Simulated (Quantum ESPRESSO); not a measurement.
# Dipole at the next field: Ti2NCl2 MXene, 1 layer

**Set-up.** Quantum ESPRESSO 7.5, vdW-DF-cx, GBRV ultrasoft, PBE files; sawtooth field along the normal with dipole correction, ions clamped, threshold 1e-9 Ry; cell area 9.058 Å².

```
field (V/Å)  dipole (e Å a cell)
          0              0.00000
        0.1              0.03402
        0.2              0.06808
```

One more run was made and is withheld. What is the dipole at 0.4 V/Å, and what electrostatic thickness 4πα/A follows from the rows?

**Fit.** The slope is (0.06808 − (0.00000))/0.2 = 0.3404 e Å²/V, so 4πα/A = 180.95 × 0.3404/9.058 = 6.80 Å. Linear response gives p = 0.00000 + 0.3404 × (0.4) = 0.13616 e Å; a parabola through the three rows gives 0.13632.

**The withheld run.** p = 0.13616 e Å. The line misses by 0.0 % of the induced dipole and the parabola by 0.1 %. The response is linear over this range.

**Limits.** Electrons alone respond; local and semilocal functionals tend to overscreen.

Wall times in the study that this comes from, which may hold more runs than are used here (Quantum ESPRESSO's pw.x, SCF, vdW-DF-cx, Ti2NCl2, 5 atoms, k-mesh 12×12×1, cutoff 40 Ry): 4 runs, 1.7 to 2.5 min each, on 4 MPI ranks of Arm Neoverse V1, shared host.

[Logs are printed without paths, hosts, clocks, repeated set-up lines and the standing remarks that a program may print on its own settings, such as how far it seeks lower states.]
